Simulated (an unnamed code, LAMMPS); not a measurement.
# Amorphous 75SiO2-25GeO2 (mol %) (96 atoms): geometry optimisation, part 3 of 4

Wanted: the relaxed structure of amorphous 75SiO2-25GeO2 (mol %) (96 atoms) and its electronic structure.

unnamed code; Kohn-Sham DFT, PBE, PAW (set soft_2), plane waves.

The cell: 24 Si, 8 Ge and 64 O. The quench rate of 50 K/ps is many orders above laboratory rates. The network of bonds at the start is that of the classical potential that made the cell. Sampling is at Γ alone, for a cell whose shortest periodic width is 11 Å.

So far. Step 4 (Cell and atoms relaxed): The relaxation changed the energy by -58.6 meV/atom, and atoms moved by 0.28 Å r.m.s., 0.62 Å at most.

### 6. Single point at the relaxed geometry

The electronic structure is read at the final geometry, in a run of its own.

File input.yaml:

```yaml
crystal:
  lattice:
    - [10.85229, 0.003, 0.17507]
    - [0.003, 11.33408, -0.11136]
    - [0.17507, -0.11136, 11.53859]
  atoms:
    - { symbol: Si, position: [0.11855, 0.82198, 0.6039] }
    - { symbol: Si, position: [0.6366, 0.48409, 0.95323] }
    - { symbol: Si, position: [0.33414, 0.20565, 0.05116] }
    - { symbol: Si, position: [0.27794, 0.69175, 0.00085] }
    - { symbol: Si, position: [0.87535, 0.60726, 0.32501] }
    - { symbol: Si, position: [0.45173, 0.95505, 0.60688] }
    - { symbol: Si, position: [0.57796, 0.2817, 0.37678] }
    - { symbol: Si, position: [0.10552, 0.19906, 0.36796] }
    - { symbol: Si, position: [0.71546, 0.88475, 0.89897] }
    - { symbol: Si, position: [0.97371, 0.0047, 0.20587] }
    - { symbol: Si, position: [0.03788, 0.74824, 0.15586] }
    - { symbol: Si, position: [0.27247, 0.40822, 0.68138] }
    - { symbol: Si, position: [0.8565, 0.35428, 0.42444] }
    - { symbol: Si, position: [0.05061, 0.1486, 0.98957] }
    - { symbol: Si, position: [0.52494, 0.40527, 0.62042] }
    - { symbol: Si, position: [0.66142, 0.64414, 0.1799] }
    - { symbol: Si, position: [0.32924, 0.36352, 0.25736] }
    - { symbol: Si, position: [0.45314, 0.81652, 0.82412] }
    - { symbol: Si, position: [0.73534, 0.99919, 0.66028] }
    - { symbol: Si, position: [0.25953, 0.1535, 0.58258] }
    - { symbol: Si, position: [0.06717, 0.06575, 0.72842] }
    - { symbol: Si, position: [0.32476, 0.85985, 0.40932] }
    - { symbol: Si, position: [0.43959, 0.33477, 0.85552] }
    - { symbol: Si, position: [0.71638, 0.92044, 0.1568] }
    - { symbol: Ge, position: [0.38002, 0.63027, 0.23909] }
    - { symbol: Ge, position: [0.87795, 0.37053, 0.93765] }
    - { symbol: Ge, position: [0.89915, 0.66502, 0.92791] }
    - { symbol: Ge, position: [0.64517, 0.6222, 0.71735] }
    - { symbol: Ge, position: [0.85943, 0.24297, 0.67092] }
    - { symbol: Ge, position: [0.14144, 0.62473, 0.77168] }
    - { symbol: Ge, position: [0.46686, 0.05116, 0.25646] }
    - { symbol: Ge, position: [0.8457, 0.77766, 0.54397] }
    - { symbol: O, position: [0.32625, 0.33428, 0.11815] }
    - { symbol: O, position: [0.43858, 0.85862, 0.49967] }
    - { symbol: O, position: [0.98331, 0.14552, 0.64465] }
    - { symbol: O, position: [0.76651, 0.74853, 0.89569] }
    - { symbol: O, position: [0.03319, 0.87501, 0.22333] }
    - { symbol: O, position: [0.00022, 0.64792, 0.25138] }
    - { symbol: O, position: [0.39337, 0.11139, 0.13785] }
    - { symbol: O, position: [0.72673, 0.31565, 0.358] }
    - { symbol: O, position: [0.53888, 0.63499, 0.26529] }
    - { symbol: O, position: [0.34485, 0.97493, 0.32611] }
    - { symbol: O, position: [0.30131, 0.36617, 0.81289] }
    - { symbol: O, position: [0.98075, 0.27661, 0.39447] }
    - { symbol: O, position: [0.81574, 0.71526, 0.40682] }
    - { symbol: O, position: [0.74364, 0.95257, 0.02061] }
    - { symbol: O, position: [0.39365, 0.90334, 0.72848] }
    - { symbol: O, position: [0.73568, 0.14359, 0.66419] }
    - { symbol: O, position: [0.29973, 0.50294, 0.28429] }
    - { symbol: O, position: [0.37795, 0.63202, 0.08518] }
    - { symbol: O, position: [0.19963, 0.87198, 0.49329] }
    - { symbol: O, position: [0.70008, 0.53656, 0.83313] }
    - { symbol: O, position: [0.50524, 0.69256, 0.76276] }
    - { symbol: O, position: [0.8235, 0.98872, 0.23073] }
    - { symbol: O, position: [0.00297, 0.74498, 0.55563] }
    - { symbol: O, position: [0.92331, 0.51736, 0.97312] }
    - { symbol: O, position: [0.47304, 0.34428, 0.2976] }
    - { symbol: O, position: [0.77039, 0.56728, 0.23453] }
    - { symbol: O, position: [0.89108, 0.33662, 0.78872] }
    - { symbol: O, position: [0.77367, 0.95693, 0.78934] }
    - { symbol: O, position: [0.20426, 0.73308, 0.67904] }
    - { symbol: O, position: [0.52949, 0.32301, 0.73782] }
    - { symbol: O, position: [0.72064, 0.368, 0.98508] }
    - { symbol: O, position: [0.06247, 0.92746, 0.68886] }
    - { symbol: O, position: [0.99308, 0.05021, 0.07469] }
    - { symbol: O, position: [0.38987, 0.08071, 0.5684] }
    - { symbol: O, position: [0.57645, 0.95381, 0.19782] }
    - { symbol: O, position: [0.2191, 0.28168, 0.31565] }
    - { symbol: O, position: [0.89876, 0.48958, 0.39893] }
    - { symbol: O, position: [0.83138, 0.34506, 0.56381] }
    - { symbol: O, position: [0.21536, 0.60301, 0.90474] }
    - { symbol: O, position: [0.02682, 0.09093, 0.86217] }
    - { symbol: O, position: [0.55603, 0.14052, 0.34989] }
    - { symbol: O, position: [0.0523, 0.09452, 0.28532] }
    - { symbol: O, position: [0.26319, 0.29674, 0.59167] }
    - { symbol: O, position: [0.1754, 0.73783, 0.09711] }
    - { symbol: O, position: [0.4956, 0.44249, 0.93401] }
    - { symbol: O, position: [0.16843, 0.13039, 0.47478] }
    [... 12 atom lines left out ...]
    - { symbol: O, position: [0.94544, 0.74966, 0.04763] }
    - { symbol: O, position: [0.19689, 0.16636, 0.01211] }
    - { symbol: O, position: [0.34567, 0.794, 0.92387] }
    - { symbol: O, position: [0.54169, 0.31546, 0.51102] }
    - { symbol: O, position: [0.20799, 0.10914, 0.70804] }
    - { symbol: O, position: [0.62647, 0.51075, 0.61061] }
kpoints:
  mp_grid: { grid: [1, 1, 1] }
hamiltonian:
  xc: pbe
scf:
  occupations: { method: fermi_dirac, width: 0.025 }
output:
  forces: true
  stress: true
  populations: true
  dos:
    method: { smearing: { sigma: 0.08 } }
    de: 0.05
    projected: { site_lists: { Ge: [Ge], O: [O], Si: [Si] } }
  eigenvalues: true
  write_density: true
  write_potential: true
  volumetric_format: npy
```

Started as:

```console
dft run input.yaml --threads 4 --pin off --max-ram 8192MiB --backend cpu --events-out ev --progress --plain --runs-dir out
```

Numbers of over 12 decimals in the logs are rounded to 6 here.

The log of the run:

```text
[...]
Crystal: 96 atoms, lattice volume = 1418.773 Å³
Basis set: ecut = 420 eV, 27707 PW (Γ), exchange–correlation on 150×160×160 points (8 copies of the dense FFT grid, shifted against one another)
Bands: 392, of which v1, the nominal top of the filled ones, is band 296 counted from 1 (295 counted from 0)
Symmetry: 1 space group operations
[...]
k-points: 1
[...]
SCF iter   1: F=—  HF=-86008.250570 eV  |F-HF|=—  |Δ(HF+E_count)|=         —  Δρ=2.16e-3  dr2=9.78e-2  ethr=1.77e-3  ⟨swp⟩=5.0  Hψ=1664  notcnv=0  defer=85
[...]
SCF iter   9: F=-86008.238994 eV  HF=-86008.238994 eV  |F-HF|=2.45e-8  |Δ(HF+E_count)|=   9.90e-8  Δρ=2.16e-6  dr2=5.87e-8  ethr=1.69e-11  ⟨swp⟩=18.0  Hψ=3247  notcnv=0
SCF 1 converged in 9 iterations: F = -86008.238994 eV  dr2 = 5.87e-8
[...]
SCF converged after 9 iterations
Free energy (F): -86008.238994 eV
[...]
Internal energy: -86008.238994 eV  (E = F + TS)
E sigma→0 (E₀):  -86008.238994 eV
Fermi energy:    3.680040 eV
[...]
--- Forces (eV/Å), atoms counted from 1 ---
  atom   1  Si     0.00207955     0.00106338     0.00262764
  atom   2  Si    -0.00459296    -0.00493924     0.00433293
  atom   3  Si     0.00009941    -0.00107089     0.00087773
  atom   4  Si    -0.00014545    -0.00259853     0.00000881
  atom   5  Si    -0.00039443    -0.00070063     0.00188063
  atom   6  Si    -0.00230903    -0.00139244     0.00098004
  atom   7  Si     0.00479490     0.00423742     0.00225032
  atom   8  Si     0.00123662    -0.00072324     0.00448527
  atom   9  Si    -0.00079219    -0.00014574     0.00214064
  atom  10  Si     0.00014349    -0.00344167    -0.00184159
  atom  11  Si     0.00082643     0.00337185    -0.00237356
  atom  12  Si    -0.00105879     0.00113155     0.00223575
  atom  13  Si    -0.00184963    -0.00270298     0.00006086
  atom  14  Si    -0.00040497    -0.00258438    -0.00115502
[...]
atom  95  O     -0.00050262     0.00011203    -0.00019720
  atom  96  O      0.00110198     0.00157794     0.00087671
  max |Σ_I F_I| component: 5.82e-5 eV/Å
--- Stress (GPa, compression-positive) ---
       -0.032234       0.001197       0.007059
        0.001197      -0.010244      -0.009536
        0.007059      -0.009536       0.006675
  P = ⅓ Tr σ = -0.0119 GPa (-0.119 kbar)
--- Band table (eV) ---
[...]
--- Löwdin populations: 96 sites ---
  site symbol       q [e]
     0     Si      2.2339
     1     Si      2.2509
     2     Si      2.2108
[...]
95      O      6.7413
  spilling = 0.010810 (of n_electrons = 592.000000)
```

Run time: 10 s. Hardware: 4 threads of Intel Xeon 6975P-C (Granite Rapids), shared host; peak memory 1.9 GiB.

Numbers from this run:

- free energy: -86008.2390 eV
- free energy per atom: -895.9192 eV/atom
- SCF cycles: 9
- pressure: -0.01193 GPa
- r.m.s. force component: 0.00163 eV/Å
- longest force: 0.00802 eV/Å
- Fermi energy: 3.68 eV
- gap (highest filled to lowest empty level): 4.133 eV
- spilling of the projection: 0.01081

Löwdin charges by element (they lack the spilled electrons, 0.067 e an atom on average):

| element | coordination | atoms | mean charge (e) | spread | least | most |
| --- | --- | --- | --- | --- | --- | --- |
| Ge | all | 8 | 1.63 | 0.0169 | 1.60 | 1.65 |
| O | all | 64 | -0.770 | 0.0169 | -0.794 | -0.723 |
| Si | all | 24 | 1.78 | 0.0132 | 1.75 | 1.80 |

Charge against the make-up of the first shell:

| Ge neighbours of O | atoms | mean charge (e) |
| --- | --- | --- |
| 0 | 36 | -0.783 |
| 1 | 24 | -0.757 |
| 2 | 4 | -0.737 |

States in the cell by windows of 1 eV, zero at the Fermi level; the larger projections on atomic orbitals stand beside the total:

| from (eV) | to (eV) | total | O p | Si p |
| --- | --- | --- | --- | --- |
| -10 | -9 | 17.1 | 11.2 | 1.0 |
| -9 | -8 | 18.0 | 12.6 | 1.8 |
| -8 | -7 | 37.2 | 28.0 | 5.9 |
| -7 | -6 | 36.6 | 28.2 | 4.5 |
| -6 | -5 | 20.5 | 16.3 | 1.9 |
| -5 | -4 | 67.5 | 59.2 | 3.4 |
| -4 | -3 | 87.0 | 81.3 | 2.0 |
| -3 | -2 | 79.9 | 77.3 | 0.7 |
| -2 | -1 | 0.3 | 0.3 | 0.0 |
| -1 | 1 | 0.0 | 0.0 | 0.0 |
| 1 | 2 | 0.3 | 0.1 | 0.0 |
| 2 | 3 | 4.8 | 1.0 | 0.2 |
| 3 | 4 | 6.9 | 1.7 | 0.5 |
| 4 | 5 | 7.9 | 1.3 | 1.0 |

Between -26 and -10 eV lie 228 more states.

The levels nearest the highest filled one (over half full), pooled over k-points and spins:

| level less the highest filled one (eV) | occupation |
| --- | --- |
| -0.170 | 2 |
| -0.144 | 2 |
| -0.110 | 2 |
| -0.0635 | 2 |
| -0.0221 | 2 |
| 0 | 2 |
| 4.13 | 0 |
| 4.92 | 0 |
| 5.06 | 0 |
| 5.28 | 0 |
| 5.60 | 0 |
| 5.81 | 0 |

Electrostatic potential energy in the ac plane at fractional y = 0.354, with atoms of Si and Ge and O within 0.2 Å of it. With pseudopotentials it is smooth inside the atoms' cores, unlike the true potential.

Values in eV, 13 rows by 16 columns, each cell a mean:
```
  6   9   9   9   9   6   0  -1   5   7   2 -25 -15 -28 -34 -10
  7   9   9   9  -2  -8 -31 -37  -8   6   7   7   4 -13 -21  -3
  9   9   8   6 -27 -28 -15 -23 -12   4   9   9   8 -10 -35  -1
  9   9   6  -4 -17  -5   4  -2 -29  -6   8   8   7   2  -6   6
  9   9   6  -5 -21  -5   3  -7 -25  -8   5   8   6  -1   4   7
  9   9   9   5  -3   6   7  -2 -21  -7   6   9  -8 -38  -5   8
  9   9   9   9   9   9   9   6 -17  -8   7   8  -1 -26 -13   5
  8   9   9   9   8   7   8   7   0  -7   2  -4 -13 -40 -35  -1
  8   9   8   5  -3 -11  -3 -22 -12  -6   1 -16  -8  -6  -4   6
  9   9   8   3 -26 -42 -22 -23  -8   6   8   9   9   8   8   9
  9   9   9   7  -7 -25  -3   7   9   9   9  10  10   9   9   9
 10  10   9   9  -8 -32   0   9   9   9   9   9   9   8   8   9
  8   9   9   9   8   5   8   9   9   8   4 -16  -4  -2  -4   4
```
Columns run along a (10.9 Å; values clipped at the 3rd and 97th percentile), rows up along c (11.5 Å). Atoms in or near the plane, at fractional coordinates: Si at (0.86, 0.42), Si at (0.33, 0.26), Ge at (0.88, 0.94), O at (0.30, 0.81), O at (0.47, 0.30), O at (0.89, 0.79), O at (0.72, 0.99), O at (0.83, 0.56).

Valence density in the ac plane at fractional y = 0.354, with atoms of Si and Ge and O within 0.2 Å of it. It is the smooth field of the valence electrons, not physical close to the nuclei.

Ten steps, logarithmic in the rise over the least value, from '_' (0 e/Å³) to '@' (24 e/Å³), each cell a mean:
```
..________________________........____..--++##**==--**%%**--::
________________________....::::....____..--====----##@@##--..
______________..::::::::......::....______........::==++==::..
______________::++**++==::..........______________..--====::..
____________..--**##**==::..::----::..____________::++****==::
____________..::==++==::....--==++++--..__________::==****==..
______________..::::::......::++**++--..__________..::----::__
____________....::::....__..::--==--::..__________........____
____________::------::..__......::....__________..::::::..____
____________::--==--::..____..::::::..________::==****==::____
____________..::--::..______..--====--..______::++**##++::____
________________..__________..--++++==::______..--==++--::____
____________________________..::====--..______....::::::......
....__________________________..::::........::::::..____..::::
::..________....__________....::........::--++==--::....::::::
..________..::::::......::--++++--::....::==++++--::..........
__________..::--::......--++##**++::..__..::----::..__________
__________....::::..__..::==++++==..__________________________
______________............::::::..____________________________
______________..::====--::..__________________________________
______________..--****++--..__________________________________
______________..--++**++--..__________________________________
..______________..::--::..______________..::--::..______......
....__________________________________..::++**++--::::::::::::
```
Columns run along a (10.9 Å), rows up along c (11.5 Å). Atoms in or near the plane, at fractional coordinates: Si at (0.86, 0.42), Si at (0.33, 0.26), Ge at (0.88, 0.94), O at (0.30, 0.81), O at (0.47, 0.30), O at (0.89, 0.79), O at (0.72, 0.99), O at (0.83, 0.56).

Mean Löwdin charges: Ge +1.63, O -0.77, Si +1.78 e (they miss 1.1 % of the electrons, so they add up to more than the cell's charge). The charge on O changes by +0.024 e for each Ge neighbour that takes the place of another kind, on average.

Local excerpt of 10 atoms (numbers count through the whole input) about O73, picked at random; x, y, z are measured from there.

| atom | x | y | z | distance (Å) | bonds | Löwdin charge (e) |
| --- | --- | --- | --- | --- | --- | --- |
| O73 | 0.00 | 0.00 | 0.00 | 0.00 | 2 | -0.75 |
| Si7 | 0.24 | 1.60 | 0.30 | 1.64 | 4 | 1.78 |
| Ge31 | -0.98 | -1.00 | -1.08 | 1.77 | 4 | 1.65 |
| O57 | -0.91 | 2.32 | -0.64 | 2.57 | 2 | -0.79 |
| O94 | -0.13 | 1.96 | 1.84 | 2.69 | 2 | -0.78 |
| O40 | 1.85 | 1.98 | 0.10 | 2.72 | 2 | -0.77 |
| O67 | 0.19 | -2.10 | -1.73 | 2.73 | 2 | -0.77 |
| O42 | -2.30 | -1.87 | -0.29 | 2.98 | 2 | -0.76 |
| O39 | -1.80 | -0.31 | -2.47 | 3.07 | 2 | -0.77 |
| O66 | -1.77 | -0.70 | 2.50 | 3.14 | 2 | -0.77 |

The column of bonds counts only the pairs O-Si within 2.08 Å, O-Ge within 2.17 Å; other neighbours, such as metal atoms beside each other in a compound, aren't counted, and periodic images can show an atom twice.

(Part 3 of 4 ends here.)

[Logs are printed without paths, hosts, clocks, repeated set-up lines and the standing remarks that a program may print on its own settings, such as how far it seeks lower states.]

[Hosts, paths, dates, database ids (printed as entryN), source tags and the programs' standing remarks are cut or masked in the printed files.]
